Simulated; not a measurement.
# Dielectric response of Li2O (111) films, part 3 of 4

Wanted: ε of antifluorite Li2O (111) by finite fields on slabs, and the band edges against the vacuum where run.

Plane-wave DFT, PBE, built-in PAW (the session's first sound run).

So far, gap on the k-mesh (eV): step 2 (relaxation, 6 atoms, units 2) 2.88; step 7 (relaxing in the field, 6 atoms, field -0.05 V/Å) 2.86; step 9 (relaxation, 9 atoms, units 3) 2.97; step 10 (atoms held, 9 atoms, units 3, field 0.1 V/Å) 2.70; step 11 (atoms held, 9 atoms, units 3, field -0.1 V/Å) 2.70.

## Step 12: Response with the atoms held, 9 atoms, units 3

This step: plane-wave DFT, PBE, built-in PAW; response to a field along the normal, atoms held.

Local field over the applied field, running mean. From the potentials at -0.1 and 0.1 V/Å; running mean over 2.667 Å, taken twice. The local field over applied field by z:

| z (Å) | local field over applied field |
| --- | --- |
| 4.5 | 0.995 |
| 5.0 | 0.988 |
| 5.5 | 0.973 |
| 6.0 | 0.943 |
| 6.5 | 0.889 |
| 7.0 | 0.809 |
| 7.5 | 0.703 |
| 8.0 | 0.583 |
| 8.5 | 0.468 |
| 9.0 | 0.378 |
| 9.5 | 0.321 |
| 10.0 | 0.294 |
| 10.5 | 0.295 |
| 11.0 | 0.308 |
| 11.5 | 0.320 |
| 12.0 | 0.325 |
| 12.5 | 0.326 |
| 13.0 | 0.322 |
| 13.5 | 0.312 |
| 14.0 | 0.299 |
| 14.5 | 0.292 |
| 15.0 | 0.309 |
| 15.5 | 0.355 |
| 16.0 | 0.434 |
| 16.5 | 0.542 |
| 17.0 | 0.663 |
| 17.5 | 0.775 |
| 18.0 | 0.865 |
| 18.5 | 0.928 |
| 19.0 | 0.965 |
| 19.5 | 0.984 |
| 20.0 | 0.993 |
| 20.5 | 0.997 |

The induced dipole is that of a conductor 6.53 Å thick.

## Step 13: Field on, atoms free, 9 atoms, units 3, field 0.05 V/Å

This step: plane-wave DFT, PBE, built-in PAW.

The same pair of relaxations in the field for this thickness.

The input, input.yaml:

```yaml
crystal:
  lattice:
    - [3.2668333279, -2.9e-09, 0.0]
    - [-1.6334166614, 2.8291606533, 0.0]
    - [0.0, 0.0, 24.6683956091]
  atoms:
    - { symbol: Li, position: [0.6666666667, 0.3333333333, 0.3661666908] }
    - { symbol: O, position: [0.3333333333, 0.6666666667, 0.3912824692] }
    - { symbol: Li, position: [0.0, 0.0, 0.418644168] }
    - { symbol: Li, position: [0.3333333333, 0.6666666667, 0.472951338] }
    - { symbol: O, position: [0.0, 0.0, 0.4999999989] }
    - { symbol: Li, position: [0.6666666667, 0.3333333333, 0.5270486641] }
    - { symbol: Li, position: [0.0, 0.0, 0.5813558333] }
    - { symbol: O, position: [0.6666666667, 0.3333333333, 0.6087175282] }
    - { symbol: Li, position: [0.3333333333, 0.6666666667, 0.6338333095] }
kpoints:
  mp_grid: { grid: [12, 12, 1] }
hamiltonian:
  xc: pbe
scf:
  occupations: { method: fixed }
  convergence: { dr2_threshold: 1.0e-10 }
efield:
  axis: 3
  dipole_correction: true
  ramp_position: 0.97
  ramp_width: 0.06
  amplitude: 0.05
relax:
  f_tol: 0.0006
  max_steps: 70
output:
  write_potential: true
  write_density: true
  volumetric_format: npy
```

On the command line:

```
$ dft run input.yaml --threads 4 --pin off --max-ram 8192MiB --backend cpu --events-out ev --progress --plain --runs-dir out
```

Numbers of over 12 decimals in the logs are rounded to 6 here.

What it wrote:

```text
[...]
Crystal: 9 atoms, lattice volume = 227.995 Å³
Basis set: ecut = 420 eV, 4547 PW (Γ), exchange–correlation on 48×48×360 points (8 copies of the dense FFT grid, shifted against one another)
Bands: 27, of which v1, the nominal top of the filled ones, is band 18 counted from 1 (17 counted from 0)
Symmetry: 6 space group operations
k-points: 19 of 144 (time reversal used)
[...]
- { symbol: O, position: [0.333333, 0.666667, 0.391205] }
    - { symbol: Li, position: [0, 0, 0.418655] }
    - { symbol: Li, position: [0.333333, 0.666667, 0.472973] }
    - { symbol: O, position: [0, 0, 0.499927] }
    - { symbol: Li, position: [0.666667, 0.333333, 0.527075] }
    - { symbol: Li, position: [0, 0, 0.581379] }
    - { symbol: O, position: [0.666667, 0.333333, 0.608653] }
    - { symbol: Li, position: [0.333333, 0.666667, 0.633909] }
[key lines of the parts left out:]
SCF converged after 5 iterations
Free energy (F): -2938.972018 eV
Fermi energy:    -1.709859 eV
Dipole field:    D = 0.016775 V/Å  (p = 0.021136 e·Å, saw-weighted, corrected)
```

Wall time 9.3 s (4 threads of Arm Neoverse V1, shared host); peak memory 0.51 GiB; 36 s of CPU time.

No atom moved by 0.005 Å in the relaxation.

The relaxation took 4 steps and lowered the energy by 1.1e-4 eV; the largest force on the free atoms ends at 2.1e-4 eV/Å.

The dipole is 0.0211 e·Å, and the gap on the mesh 2.912 eV.

## Step 14: Relaxing in the field, 9 atoms, units 3, field -0.05 V/Å

The opposite sign, again from the field-free geometry; the difference of the two cancels what relaxes without a field.

input.yaml, as its differences from that of step 13:

```diff
@@ -27,3 +27,3 @@
   ramp_width: 0.06
-  amplitude: 0.05
+  amplitude: -0.05
 relax:
```

What it wrote:

```text
[...]
Crystal: 9 atoms, lattice volume = 227.995 Å³
Basis set: ecut = 420 eV, 4547 PW (Γ), exchange–correlation on 48×48×360 points (8 copies of the dense FFT grid, shifted against one another)
Bands: 27, of which v1, the nominal top of the filled ones, is band 18 counted from 1 (17 counted from 0)
Symmetry: 6 space group operations
k-points: 19 of 144 (time reversal used)
[...]
- { symbol: O, position: [0.333333, 0.666667, 0.391347] }
    - { symbol: Li, position: [0, 0, 0.418621] }
    - { symbol: Li, position: [0.333333, 0.666667, 0.472925] }
    - { symbol: O, position: [0, 0, 0.500073] }
    - { symbol: Li, position: [0.666667, 0.333333, 0.527027] }
    - { symbol: Li, position: [0, 0, 0.581345] }
    - { symbol: O, position: [0.666667, 0.333333, 0.608795] }
    - { symbol: Li, position: [0.333333, 0.666667, 0.633776] }
[key lines of the parts left out:]
SCF converged after 5 iterations
Free energy (F): -2938.972018 eV
Fermi energy:    -1.709859 eV
Dipole field:    D = -0.016775 V/Å  (p = -0.021136 e·Å, saw-weighted, corrected)
```

It took 9.3 s on 4 threads; peak memory 0.51 GiB; 36 s of CPU time.

Hardly anything moved in the relaxation; the energy changed by under 0.2 meV an atom.

The relaxation took 4 steps and lowered the energy by 1.1e-4 eV; the largest force on the free atoms ends at 2.1e-4 eV/Å.

The dipole is -0.0211 e·Å, and the gap on the mesh 2.912 eV.

## Step 15: Response with the atoms relaxed, 9 atoms, units 3

This step: plane-wave DFT, PBE, built-in PAW; response to a field along the normal, atoms relaxed.

Local field over the applied field, running mean. From the potentials at -0.05 and 0.05 V/Å; running mean over 2.667 Å, taken twice. Table of local field over applied field by z:

| z (Å) | local field over applied field |
| --- | --- |
| 4.5 | 0.996 |
| 5.0 | 0.990 |
| 5.5 | 0.979 |
| 6.0 | 0.956 |
| 6.5 | 0.882 |
| 7.0 | 0.750 |
| 7.5 | 0.631 |
| 8.0 | 0.482 |
| 8.5 | 0.313 |
| 9.0 | 0.180 |
| 9.5 | 0.141 |
| 10.0 | 0.110 |
| 10.5 | 0.0902 |
| 11.0 | 0.107 |
| 11.5 | 0.127 |
| 12.0 | 0.135 |
| 12.5 | 0.135 |
| 13.0 | 0.132 |
| 13.5 | 0.114 |
| 14.0 | 0.0942 |
| 14.5 | 0.0975 |
| 15.0 | 0.134 |
| 15.5 | 0.159 |
| 16.0 | 0.260 |
| 16.5 | 0.425 |
| 17.0 | 0.587 |
| 17.5 | 0.709 |
| 18.0 | 0.839 |
| 18.5 | 0.942 |
| 19.0 | 0.972 |
| 19.5 | 0.987 |
| 20.0 | 0.995 |
| 20.5 | 0.998 |

The induced dipole is that of a conductor 8.28 Å thick.

## Step 16: Relaxing the slab, 15 atoms, units 5

This step: plane-wave DFT, PBE, built-in PAW.

System of this step: Li2O (111), 5 units. The cell holds 15 atoms: 10 Li and 5 O. Its edges and angles: a = 3.267 Å, b = 3.267 Å, c = 30.003 Å, α = 90.0°, β = 90.0°, γ = 120.0°. It derives from Li2O (antifluorite Li2O). Vacuum lies along c.

The next thickness, treated alike, so that differences show the interior and the faces cancel.

The input, input.yaml:

```yaml
crystal:
  lattice:
    - [3.26683333, 0.0, 0.0]
    - [-1.63341666, 2.82916065, 0.0]
    - [0.0, 0.0, 30.0031120965]
  atoms:
    - { symbol: Li, position: [0.66666667, 0.33333333, 0.2999688823] }
    - { symbol: O, position: [0.33333333, 0.66666667, 0.322194562] }
    - { symbol: Li, position: [0.0, 0.0, 0.3444202418] }
    - { symbol: Li, position: [0.33333333, 0.66666667, 0.3888716013] }
    - { symbol: O, position: [0.0, 0.0, 0.411097281] }
    - { symbol: Li, position: [0.66666667, 0.33333333, 0.4333229608] }
    - { symbol: Li, position: [0.0, 0.0, 0.4777743203] }
    - { symbol: O, position: [0.66666667, 0.33333333, 0.5] }
    - { symbol: Li, position: [0.33333333, 0.66666667, 0.5222256797] }
    - { symbol: Li, position: [0.66666667, 0.33333333, 0.5666770392] }
    - { symbol: O, position: [0.33333333, 0.66666667, 0.588902719] }
    - { symbol: Li, position: [0.0, 0.0, 0.6111283987] }
    - { symbol: Li, position: [0.33333333, 0.66666667, 0.6555797582] }
    - { symbol: O, position: [0.0, 0.0, 0.677805438] }
    - { symbol: Li, position: [0.66666667, 0.33333333, 0.7000311177] }
kpoints:
  mp_grid: { grid: [12, 12, 1] }
hamiltonian:
  xc: pbe
scf:
  occupations: { method: fixed }
  convergence: { dr2_threshold: 1.0e-09 }
efield:
  axis: 3
  dipole_correction: true
  ramp_position: 0.97
  ramp_width: 0.06
relax:
  f_tol: 0.003
  max_steps: 100
output:
  eigenvalues: true
  dos: { projected: true, e_range: [-7, 7] }
  write_potential: true
  write_density: true
  volumetric_format: npy
checkpoint:
  write: rel5.run
  compress: false
  write_wavefunctions: false
```

What it wrote:

```text
[...]
Crystal: 15 atoms, lattice volume = 277.301 Å³
Basis set: ecut = 420 eV, 5537 PW (Γ), exchange–correlation on 48×48×432 points (8 copies of the dense FFT grid, shifted against one another)
Bands: 45, of which v1, the nominal top of the filled ones, is band 30 counted from 1 (29 counted from 0)
Symmetry: 6 space group operations
[...]
- { symbol: Li, position: [0.666667, 0.333333, 0.566821] }
    - { symbol: O, position: [0.333333, 0.666667, 0.589069] }
    - { symbol: Li, position: [0, -1.4204524495747989e-19, 0.611309] }
    - { symbol: Li, position: [0.333333, 0.666667, 0.655944] }
    - { symbol: O, position: [1.254492032879151e-19, -5.017968143056244e-19, 0.678445] }
    - { symbol: Li, position: [0.666667, 0.333333, 0.699096] }
[key lines of the parts left out:]
SCF converged after 9 iterations
Free energy (F): -4898.697006 eV
Fermi energy:    -0.888456 eV
Dipole field:    D = 0.000000 V/Å  (p = 0.000000 e·Å, saw-weighted, corrected)
Work function:   Φ+ = 3.9470 eV   Φ− = 3.9470 eV
```

Wall time 35 s (4 threads); peak memory 0.7 GiB.

Step by step:

| step | energy less that of the first step (eV) | largest force component (eV/Å) |
| --- | --- | --- |
| 1 | 0.0000 | 0.2442 |
| 2 | -0.0091 | 0.0776 |
| 3 | -0.0105 | 0.0163 |
| 4 | -0.0106 | 0.0030 |

The run keeps the 6 symmetry operations that it works with, so distortions that break them were not tested.

The atoms that moved most (Å):

| atom | dx | dy | dz | length |
| --- | --- | --- | --- | --- |
| Li1 | 0.000 | 0.000 | 0.028 | 0.028 |
| Li15 | 0.000 | 0.000 | -0.028 | 0.028 |
| O14 | 0.000 | 0.000 | 0.019 | 0.019 |
| O2 | 0.000 | 0.000 | -0.019 | 0.019 |
| Li13 | 0.000 | 0.000 | 0.011 | 0.011 |
| Li3 | 0.000 | 0.000 | -0.011 | 0.011 |
| Li4 | 0.000 | 0.000 | -0.005 | 0.005 |
| Li12 | 0.000 | 0.000 | 0.005 | 0.005 |

Running mean over 2.667 Å of the planar mean; the ramp of the sawtooth is left out. The electron's electrostatic potential energy less the highest filled level by z:

z (Å), electron's electrostatic potential energy less the highest filled level (eV) and a bar from the least value:
```
        4       3.95 ##############################
        5       3.95 ##############################
        6       3.93 ##############################
        7       3.78 #############################
        8       2.19 ####################
        9      -0.66 #####
       10      -1.59 
       11      -1.59 
       12      -1.60 
       13      -1.60 
       14      -1.60 
       15      -1.61 
       16      -1.60 
       17      -1.60 
       18      -1.60 
       19      -1.59 
       20      -1.59 
       21      -0.66 #####
       22       2.18 ####################
       23       3.78 #############################
       24       3.93 ##############################
       25       3.95 ##############################
       26       3.95 ##############################
```

The relaxation took 4 steps and lowered the energy by 0.011 eV; the largest force on the free atoms ends at 0.0030 eV/Å.

The gap is 3.00 eV, with the valence edge 3.95 eV and the conduction edge 0.94 eV under the upper vacuum level.

## Step 17: Atoms held, 15 atoms, units 5, field 0.1 V/Å

The input, input.yaml:

```yaml
crystal:
  lattice:
    - [3.2668333279, -2.9e-09, 0.0]
    - [-1.6334166614, 2.8291606533, 0.0]
    - [0.0, 0.0, 30.0031120965]
  atoms:
    - { symbol: Li, position: [0.6666666667, 0.3333333333, 0.3009044678] }
    - { symbol: O, position: [0.3333333333, 0.6666666667, 0.321555269] }
    - { symbol: Li, position: [0.0, 0.0, 0.3440563292] }
    - { symbol: Li, position: [0.3333333333, 0.6666666667, 0.3886906344] }
    - { symbol: O, position: [0.0, 0.0, 0.4109311181] }
    - { symbol: Li, position: [0.6666666667, 0.3333333333, 0.4331787554] }
    - { symbol: Li, position: [0.0, 0.0, 0.4777399307] }
    - { symbol: O, position: [0.6666666667, 0.3333333333, 0.4999999998] }
    - { symbol: Li, position: [0.3333333333, 0.6666666667, 0.5222600689] }
    - { symbol: Li, position: [0.6666666667, 0.3333333333, 0.5668212443] }
    - { symbol: O, position: [0.3333333333, 0.6666666667, 0.5890688818] }
    - { symbol: Li, position: [0.0, 0.0, 0.6113093656] }
    - { symbol: Li, position: [0.3333333333, 0.6666666667, 0.655943671] }
    - { symbol: O, position: [0.0, 0.0, 0.6784447314] }
    - { symbol: Li, position: [0.6666666667, 0.3333333333, 0.6990955328] }
kpoints:
  mp_grid: { grid: [12, 12, 1] }
hamiltonian:
  xc: pbe
scf:
  occupations: { method: fixed }
  convergence: { dr2_threshold: 1.0e-10 }
efield:
  axis: 3
  dipole_correction: true
  ramp_position: 0.97
  ramp_width: 0.06
  amplitude: 0.1
output:
  write_potential: true
  write_density: true
  volumetric_format: npy
```

What it wrote:

```text
[...]
Crystal: 15 atoms, lattice volume = 277.301 Å³
Basis set: ecut = 420 eV, 5537 PW (Γ)
Bands: 45, of which v1, the nominal top of the filled ones, is band 30 counted from 1 (29 counted from 0)
Symmetry: 6 space group operations
k-points: 19 of 144 (time reversal used)
[...]
k-point 0: bands = [... 26 lower, -0.9678, -0.9678, -0.7616, -0.7616, 1.7647, 2.4556, 2.8281, 3.9291, ... 11 higher]
  k-point 1: bands = [... 26 lower, -1.0671, -1.0060, -0.8944, -0.8006, 1.8844, 2.5748, 2.9564, 4.0583, ... 11 higher]
  k-point 2: bands = [... 26 lower, -1.2570, -1.1125, -1.0611, -0.9063, 2.2381, 2.9239, 3.3383, 4.4399, ... 11 higher]
  k-point 18: bands = [... 26 lower, -1.8043, -1.7965, -1.7087, -1.3722, 6.2002, 6.4885, 6.5163, 6.5761, ... 11 higher]
[key lines of the parts left out:]
SCF converged after 14 iterations
Free energy (F): -4898.699690 eV
Fermi energy:    -0.761596 eV
Dipole field:    D = 0.033458 V/Å  (p = 0.051272 e·Å, saw-weighted, corrected)
```

Run time: 10 s. Hardware: 4 threads; peak memory 0.71 GiB; 41 s of CPU time.

The dipole is 0.0513 e·Å, and the gap on the mesh 2.526 eV.

## Step 18: Single point, 15 atoms, units 5, field -0.1 V/Å

input.yaml, as its differences from that of step 17:

```diff
@@ -33,3 +33,3 @@
   ramp_width: 0.06
-  amplitude: 0.1
+  amplitude: -0.1
 output:
```

What it wrote:

```text
[...]
Crystal: 15 atoms, lattice volume = 277.301 Å³
Basis set: ecut = 420 eV, 5537 PW (Γ)
Bands: 45, of which v1, the nominal top of the filled ones, is band 30 counted from 1 (29 counted from 0)
Symmetry: 6 space group operations
k-points: 19 of 144 (time reversal used)
[...]
k-point 0: bands = [... 26 lower, -0.9678, -0.9678, -0.7616, -0.7616, 1.7647, 2.4556, 2.8281, 3.9291, ... 11 higher]
  k-point 1: bands = [... 26 lower, -1.0671, -1.0060, -0.8944, -0.8006, 1.8844, 2.5748, 2.9564, 4.0583, ... 11 higher]
  k-point 2: bands = [... 26 lower, -1.2570, -1.1125, -1.0611, -0.9063, 2.2381, 2.9239, 3.3383, 4.4399, ... 11 higher]
  k-point 18: bands = [... 26 lower, -1.8043, -1.7965, -1.7087, -1.3722, 6.2002, 6.4885, 6.5163, 6.5761, ... 11 higher]
[key lines of the parts left out:]
SCF converged after 14 iterations
Free energy (F): -4898.699690 eV
Fermi energy:    -0.761597 eV
Dipole field:    D = -0.033458 V/Å  (p = -0.051272 e·Å, saw-weighted, corrected)
```

It took 11 s on 4 threads; peak memory 0.7 GiB.

The dipole is -0.0513 e·Å, and the gap on the mesh 2.526 eV.

## Step 19: Response with the atoms held, 15 atoms, units 5

This step: plane-wave DFT, PBE, built-in PAW; response to a field along the normal, atoms held.

Local field over the applied field, running mean. From the potentials at -0.1 and 0.1 V/Å; running mean over 2.667 Å, taken twice. The local field over applied field by z:

z (Å), local field over applied field and a bar from the least value:
```
      4.5      0.995 ##############################
      5.0      0.988 ##############################
      5.5      0.973 #############################
      6.0      0.943 ############################
      6.5      0.889 #########################
      7.0      0.808 ######################
      7.5      0.702 #################
      8.0      0.582 ############
      8.5      0.467 #######
      9.0      0.377 ####
      9.5      0.321 #
     10.0      0.295 
     10.5      0.296 
     11.0      0.310 #
     11.5      0.323 #
     12.0      0.331 ##
     12.5      0.336 ##
     13.0      0.339 ##
     13.5      0.341 ##
     14.0      0.341 ##
     14.5      0.342 ##
     15.0      0.342 ##
     15.5      0.342 ##
     16.0      0.341 ##
     16.5      0.341 ##
     17.0      0.339 ##
     17.5      0.336 ##
     18.0      0.331 ##
     18.5      0.323 #
     19.0      0.310 #
     19.5      0.296 
     20.0      0.295 
     20.5      0.321 #
     21.0      0.377 ####
     21.5      0.466 #######
     22.0      0.581 ############
     22.5      0.701 #################
     23.0      0.807 ######################
     23.5      0.889 #########################
     24.0      0.942 ############################
     24.5      0.973 #############################
     25.0      0.988 ##############################
     25.5      0.995 ##############################
```

The induced dipole is that of a conductor 10.04 Å thick.

## Step 20: Field on, atoms free, 15 atoms, units 5, field 0.05 V/Å

This step: plane-wave DFT, PBE, built-in PAW.

The same pair of relaxations in the field for this thickness.

input.yaml, as its differences from that of step 18:

```diff
@@ -33,3 +33,6 @@
   ramp_width: 0.06
-  amplitude: -0.1
+  amplitude: 0.05
+relax:
+  f_tol: 0.0006
+  max_steps: 70
 output:
```

What it wrote:

```text
[...]
Crystal: 15 atoms, lattice volume = 277.301 Å³
Basis set: ecut = 420 eV, 5537 PW (Γ), exchange–correlation on 48×48×432 points (8 copies of the dense FFT grid, shifted against one another)
Bands: 45, of which v1, the nominal top of the filled ones, is band 30 counted from 1 (29 counted from 0)
Symmetry: 6 space group operations
k-points: 19 of 144 (time reversal used)
[...]
- { symbol: O, position: [0.666667, 0.333333, 0.499942] }
    - { symbol: Li, position: [0.333333, 0.666667, 0.522289] }
    - { symbol: Li, position: [0.666667, 0.333333, 0.566847] }
    - { symbol: O, position: [0.333333, 0.666667, 0.589022] }
    - { symbol: Li, position: [0, 0, 0.611362] }
    - { symbol: Li, position: [0.333333, 0.666667, 0.655995] }
    - { symbol: O, position: [0, 0, 0.678423] }
    - { symbol: Li, position: [0.666667, 0.333333, 0.699189] }
[key lines of the parts left out:]
SCF converged after 5 iterations
Free energy (F): -4898.697836 eV
Fermi energy:    -0.876213 eV
Dipole field:    D = 0.021574 V/Å  (p = 0.033062 e·Å, saw-weighted, corrected)
```

Run time: 20 s. Hardware: 4 threads; peak memory 0.66 GiB; 80 s of CPU time.

The relaxation took 4 steps and lowered the energy by 1.9e-4 eV; the largest force on the free atoms ends at 3.7e-4 eV/Å.

The dipole is 0.0331 e·Å, and the gap on the mesh 2.895 eV.

## Step 21: Relaxing in the field, 15 atoms, units 5, field -0.05 V/Å

The opposite sign, again from the field-free geometry; the difference of the two cancels what relaxes without a field.

input.yaml, as its differences from that of step 20:

```diff
@@ -33,3 +33,3 @@
   ramp_width: 0.06
-  amplitude: 0.05
+  amplitude: -0.05
 relax:
```

What it wrote:

```text
[...]
Crystal: 15 atoms, lattice volume = 277.301 Å³
Basis set: ecut = 420 eV, 5537 PW (Γ), exchange–correlation on 48×48×432 points (8 copies of the dense FFT grid, shifted against one another)
Bands: 45, of which v1, the nominal top of the filled ones, is band 30 counted from 1 (29 counted from 0)
Symmetry: 6 space group operations
k-points: 19 of 144 (time reversal used)
[...]
- { symbol: O, position: [0.666667, 0.333333, 0.500058] }
    - { symbol: Li, position: [0.333333, 0.666667, 0.522246] }
    - { symbol: Li, position: [0.666667, 0.333333, 0.566804] }
    - { symbol: O, position: [0.333333, 0.666667, 0.589137] }
    - { symbol: Li, position: [0, 0, 0.611316] }
    - { symbol: Li, position: [0.333333, 0.666667, 0.655960] }
    - { symbol: O, position: [0, 0, 0.678534] }
    - { symbol: Li, position: [0.666667, 0.333333, 0.699073] }
[key lines of the parts left out:]
SCF converged after 5 iterations
Free energy (F): -4898.697836 eV
Fermi energy:    -0.876214 eV
Dipole field:    D = -0.021574 V/Å  (p = -0.033061 e·Å, saw-weighted, corrected)
```

Wall time 20 s (4 threads); peak memory 0.66 GiB.

The relaxation took 4 steps and lowered the energy by 1.9e-4 eV; the largest force on the free atoms ends at 3.7e-4 eV/Å.

The dipole is -0.0331 e·Å, and the gap on the mesh 2.895 eV.

(Continued in part 4 of 4.)

[Logs are printed without paths, hosts, clocks, repeated set-up lines and the standing remarks that a program may print on its own settings, such as how far it seeks lower states.]

[Hosts, paths, dates, database ids (printed as entryN), source tags and the programs' standing remarks are cut or masked in the printed files.]

[Maps of the electrostatic potential energy from the program leave out the sawtooth potential of an applied field or a dipole correction, so their vacuum need not be flat; planar profiles and work functions include it.]
